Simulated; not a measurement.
# Simulated STM of Co monolayer on Ta(110), started ferromagnetic, part 3 of 4

What would an STM show on Co monolayer on Ta(110), started ferromagnetic at several biases?

Plane-wave DFT, PBE, built-in PAW (the session's first sound run).

So far. Step 2 (Relaxing the slab): The work function of the upper face is 4.00 eV.

## 3. Images and spectra (continued)

Level of this step: plane-wave DFT, PBE, built-in PAW; Tersoff-Hamann images.

Band density in the ca plane at fractional y = 0.000, with atoms of Ta and Co within 0.2 Å of it.

Ten steps, logarithmic in the rise over the least value, from '0' (0.0 Å⁻³) to '9' (1.2 Å⁻³), each cell a mean:
```
33332222222333332111102588520000000000000000
43222222222123211111111344310000000000000000
22111122222122211112111111110000000000000000
22111122222222211122210011100000000000000000
21112233222222222222321000000000000000000000
11123333332221122222232111000000000000000000
21122333322222222222331110000000000000000000
21111233222222222123211000000000000000000000
22111122222222211112211111100000000000000000
32111122222123211111111222210000000000000000
43322222222233221111101466420000000000000000
33432222223333332111002699520000000000000000
```
Columns run along c (16.0 Å, from fractional 0.33 to 0.94 of the cell), rows up along a (4.7 Å). Atoms in or near the plane, at fractional coordinates: Ta at (0.33, 0.00), Ta at (0.42, 0.50), Ta at (0.51, 0.00), Ta at (0.60, 0.50), Co at (0.67, 0.00).

By hand: a state at energy E under a flat barrier decays with κ = 0.512 √(barrier in eV) Å⁻¹. For the window at +0.05 V the mean barrier is 3.99 − (+0.03) = 3.96 eV, so κ = 1.02 Å⁻¹ for states at the zone centre; the fit gives 1.05 Å⁻¹. It is larger, as for states with momentum along the surface, which decay faster.

Over the biases and setpoints the corrugation runs from 0.015 to 0.067 Å.

## 4. Another functional: hamiltonian.xc = "lda"

This step: plane-wave DFT, LDA, built-in PAW; Tersoff-Hamann images, but for the change named below.

The geometry is kept and the functional is LDA; other changes against the main runs: but for the change named below files.

File input.yaml:

```yaml
crystal:
  lattice:
    - [4.6810468915, 0.0, 0.0]
    - [0.0, 3.31, 0.0]
    - [0.0, 0.0, 25.9986242596]
  atoms:
    - { symbol: Ta, position: [0.0, 0.0, 0.3269403763] }
    - { symbol: Ta, position: [0.5, 0.5, 0.3269403763] }
    - { symbol: Ta, position: [0.0, 0.5, 0.4169652724] }
    - { symbol: Ta, position: [0.5, 0.0, 0.4169652724] }
    - { symbol: Ta, position: [0.0, 0.0, 0.5065711833] }
    - { symbol: Ta, position: [0.5, 0.5, 0.5065711833] }
    - { symbol: Ta, position: [0.0, 0.5, 0.5978674124] }
    - { symbol: Ta, position: [0.5, 0.0, 0.5978674124] }
    - { symbol: Co, position: [0.0, 0.0, 0.6681000857], spin: 3.0 }
    - { symbol: Co, position: [0.5, 0.5, 0.6681000857], spin: 3.0 }
magnetization:
  spin_polarized: true
kpoints:
  mp_grid: { grid: [14, 18, 1] }
hamiltonian:
  xc: lda
scf:
  occupations: { method: fermi_dirac, width: 0.05 }
  convergence: { dr2_threshold: 1.0e-09 }
  n_extra_bands: 22
efield:
  axis: 3
  dipole_correction: true
  ramp_position: 0.97
  ramp_width: 0.06
output:
  band_densities: [{ e_range: [-0.4, 0] }, { e_range: [0, 0.4] }]
  write_potential: true
  write_density: true
  volumetric_format: npy
```

Launch:

```
> dft run input.yaml --threads 4 --pin off --max-ram 12288MiB --backend cpu --events-out ev --progress --plain --runs-dir out
```

Numbers of over 12 decimals in the logs are rounded to 6 here.

Output:

```text
[...]
Crystal: 10 atoms, lattice volume = 402.830 Å³
Basis set: ecut = 420 eV, 7931 PW (Γ)
Bands: 91, of which v1, the nominal top of the filled ones, is band 69 counted from 1 (68 counted from 0)
Symmetry: 8 space group operations
k-points: 80 of 252
[...]
Starting moments: Σ|m| = 6 μB on 2 of 10 sites
[...]
SCF iter   1: F=—  HF=-87585.322743 eV  |F-HF|=—  |Δ(HF+E_count)|=         —  Δρ=4.30e-2 (↑4.30e-2 ↓2.59e-2)  dr2=1.06e2  dr2_m=2.67e0  M=3.906 μB ∫|m|=4.407 μB  β_m=0.86  ethr=3.10e-3  p=0.000 e·Å  D=3.53e-8 V/Å  ΔV_dip=-0.00 eV  dr2_dipole=4.45e0  V_vac-E_F(+/−)=7.89/7.89 eV  ⟨swp⟩=8.6  Hψ=68460  notcnv=0  defer=91
[...]
SCF iter  17: F=-87580.456429 eV  HF=-87580.456429 eV  |F-HF|=7.28e-11  |Δ(HF+E_count)|=  2.91e-11  Δρ=1.89e-8 (↑1.89e-8 ↓1.47e-8)  dr2=1.06e-11  dr2_m=8.65e-13  M=2.513 μB ∫|m|=2.948 μB  ethr=1.00e-12  p=0.055 e·Å  D=2.46e-2 V/Å  ΔV_dip=-0.64 eV  dr2_dipole=4.77e-12  V_vac-E_F(+/−)=4.38/5.02 eV  ⟨swp⟩=1.3  Hψ=30137  notcnv=0
SCF 1 converged in 17 iterations: F = -87580.456429 eV  dr2 = 1.06e-11
[...]
SCF converged after 17 iterations
an eigenvalue changed by more than its tolerance at an iteration that met the thresholds in force, so the SCF went on 1 time: the last check found none over its tolerance
Magnetization: 2.5127 μB (70.2564 up, 67.7436 down)
Absolute magnetization: 2.9542 μB (∫|ρ↑−ρ↓|, with the PAW one-centre terms)
[...]
Per-site moments (μB) at R_I (Å): [(-0.00917425, 1.182449), (-0.00917425, 1.182449), (0.012259, 1.178783), (0.012259, 1.178783), (0.012515, 1.178783), (0.012515, 1.178783), (0.027304, 1.016553), (0.027304, 1.016553), (1.182575, 1.016553), (1.182575, 1.016553)]
Free energy (F): -87580.456429 eV
[...]
Internal energy: -87580.348822 eV  (E = F + TS)
E sigma→0 (E₀):  -87580.402625 eV
Entropy (-TS):   -0.107607 eV (-10.761 meV/atom)
Fermi energy:    4.934082 eV
Dipole field:    D = 0.024635 V/Å  (p = 0.054841 e·Å, saw-weighted, corrected)
Work function:   Φ+ = 4.3763 eV   Φ− = 5.0167 eV
[...]
--- Band table (eV; the first three rows and the last of 160) ---
  k-point 0 ↑: bands = [... 65 lower, 4.5635, 4.5815, 5.1245, 5.2566, 5.3861, 5.4022, 5.6525, 5.8598, ... 18 higher]
  k-point 1 ↑: bands = [... 65 lower, 4.5370, 4.5723, 5.0425, 5.2431, 5.2434, 5.3671, 5.6743, 5.7797, ... 18 higher]
  k-point 2 ↑: bands = [... 65 lower, 4.4514, 4.5481, 4.8441, 4.8944, 5.2087, 5.3162, 5.6123, 5.7356, ... 18 higher]
  k-point 79 ↓: bands = [... 65 lower, 4.8808, 5.1168, 5.1168, 5.2981, 5.2981, 5.6060, 5.6060, 6.3714, ... 18 higher]
--- Band densities, each state counted as filled ---
  window                                       electrons  max residual (eV)  cut levels
  e_range: [-0.4, 0]                 2.722222 + 2.928571             2.9e-6           0
  e_range: [0, 0.4]                  1.904762 + 3.488095             9.4e-6           0
```

Run time: 6.8 min. Hardware: 4 threads of Arm Neoverse V1, shared host; peak memory 5.3 GiB.

Numbers from this step:

| Item | Value |
| --- | --- |
| energy at zero smearing | -87580.4026 eV |
| total moment | 2.513 μB |
| work function, upper face | 4.376 eV |
| work function, lower face | 5.017 eV |
| dipole along the normal | 0.05484 e·Å |
| decay constant at -0.4 V | 1.212 Å⁻¹ |
| decay constant at +0.4 V | 1.132 Å⁻¹ |
| step between the vacuum levels | -0.6405 eV |

Tip height over the top atom over a1 and a2. Constant current at the density 2.703e-05 e/Å^3, sample bias -0.4 V.

Ten even steps from '_' (3.481 Å) to '@' (3.512 Å):
```
@@@@@@%%##==::______::==##%%@@@@
@@@@@@%%##++::..__..::++##%%@@@@
%%%%%%%%##++--......--++##%%%%%%
##########++==::::::==++########
****######**++==--==++**######**
++++****##****++++++****##****++
--==++**######******######**++==
::::==++##################++==::
....--++##%%%%%%%%%%%%%%##++--..
__..::++##%%@@@@@@@@@@%%##++::..
____::==##%%@@@@@@@@@@%%##==::__
____::==##%%@@@@@@@@@@%%##==::__
____::==##%%@@@@@@@@@@%%##==::__
__..::++##%%@@@@@@@@@@%%##++::..
....--++##%%%%%%%%%%%%%%##++--..
::::==++##################++==::
--==++**######******######**++==
++++****##****++++++****##****++
****######**++==--==++**######**
##########++==::::::==++########
%%%%%%%%##++--......--++##%%%%%%
@@@@@@%%##++::..__..::++##%%@@@@
@@@@@@%%##==::______::==##%%@@@@
@@@@@@%%##==::______::==##%%@@@@
```
Columns: a1 from 0 to 0.938; rows upwards: a2 from 0 to 0.958.

Tip height over the top atom over a1 and a2. Constant current at the density 2.904e-05 e/Å^3, sample bias -0.4 V, tip polarisation 0.4 along the up spin.

Ten even steps from '_' (3.482 Å) to '@' (3.516 Å):
```
@@@@%%##++--..______..--++##%%@@
@@@@%%##++--::..__..::--++##%%@@
%%%%##**++==::::..::::==++**##%%
######**++==--::::::--==++**####
******++++======--======++++****
++++++++++++++++++++++++++++++++
--======++++**********++++======
::::--==++**##########**++==--::
..::::==++**##%%%%%%##**++==::::
__..::--++##%%@@@@@@%%##++--::..
____..--++##%%@@@@@@%%##++--..__
____..--++##%%@@@@@@%%##++--..__
____..--++##%%@@@@@@%%##++--..__
__..::--++##%%@@@@@@%%##++--::..
..::::==++**##%%%%%%##**++==::::
::::--==++**##########**++==--::
--======++++**********++++======
++++++++++++++++++++++++++++++++
******++++======--======++++****
######**++==--::::::--==++**####
%%%%##**++==::::..::::==++**##%%
@@@@%%##++--::..__..::--++##%%@@
@@@@%%##++--..______..--++##%%@@
@@@@%%##++--..______..--++##%%@@
```
Columns: a1 from 0 to 0.938; rows upwards: a2 from 0 to 0.958.

Tip height over the top atom over a1 and a2. Constant current at the density 5.315e-05 e/Å^3, sample bias +0.4 V.

Ten even steps from '0' (3.468 Å) to '9' (3.538 Å):
```
9975321000123579
9875321000123578
8875321111123578
7765322222223567
6654333333333456
5544344555443445
3333345666543333
2222356777653222
1112357888753211
0012357898753210
0012357999753210
0002358999853200
0012357999753210
0012357898753210
1112357888753211
2222356777653222
3333345666543333
5544344555443445
6654333333333456
7765322222223567
8875321111123578
9875321000123578
9975321000123579
9985320000023589
```
Columns: a1 from 0 to 0.938; rows upwards: a2 from 0 to 0.958.

Tip height over the top atom over a1 and a2. Constant current at the density 4.489e-05 e/Å^3, sample bias +0.4 V, tip polarisation 0.4 along the up spin.

Ten even steps from '_' (3.475 Å) to '@' (3.528 Å):
```
@@@@%%**==::..______..::==**%%@@
@@%%##**==::..______..::==**##%%
%%%%##++==::::......::::==++##%%
####**++==--::::::::::--==++**##
****++====--------------====++**
++++==========++++++==========++
--------====++******++====------
::::::--==++**######**++==--::::
....::::==++##%%%%%%##++==::::..
____..::==**##%%@@%%##**==::..__
____..::==**%%@@@@@@%%**==::..__
____..::==**%%@@@@@@%%**==::..__
____..::==**%%@@@@@@%%**==::..__
____..::==**##%%@@%%##**==::..__
....::::==++##%%%%%%##++==::::..
::::::--==++**######**++==--::::
--------====++******++====------
++++==========++++++==========++
****++====--------------====++**
####**++==--::::::::::--==++**##
%%%%##++==::::......::::==++##%%
@@%%##**==::..______..::==**##%%
@@@@%%**==::..______..::==**%%@@
@@@@%%**==::..______..::==**%%@@
```
Columns: a1 from 0 to 0.938; rows upwards: a2 from 0 to 0.958.

Site moment by atom:

| atom | site moment (μB) |
| --- | --- |
| Ta1 | -0.01 |
| Ta2 | -0.01 |
| Ta3 | 0.01 |
| Ta4 | 0.01 |
| Ta5 | 0.01 |
| Ta6 | 0.01 |
| Ta7 | 0.03 |
| Ta8 | 0.03 |
| Co9 | 1.18 |
| Co10 | 1.18 |

The work function comes to 4.38 eV, +0.39 eV from the first level.

(Continued in part 4 of 4.)

[Logs are printed without paths, hosts, clocks, repeated set-up lines and the standing remarks that a program may print on its own settings, such as how far it seeks lower states.]

[Hosts, paths, dates, database ids (printed as entryN), source tags and the programs' standing remarks are cut or masked in the printed files.]
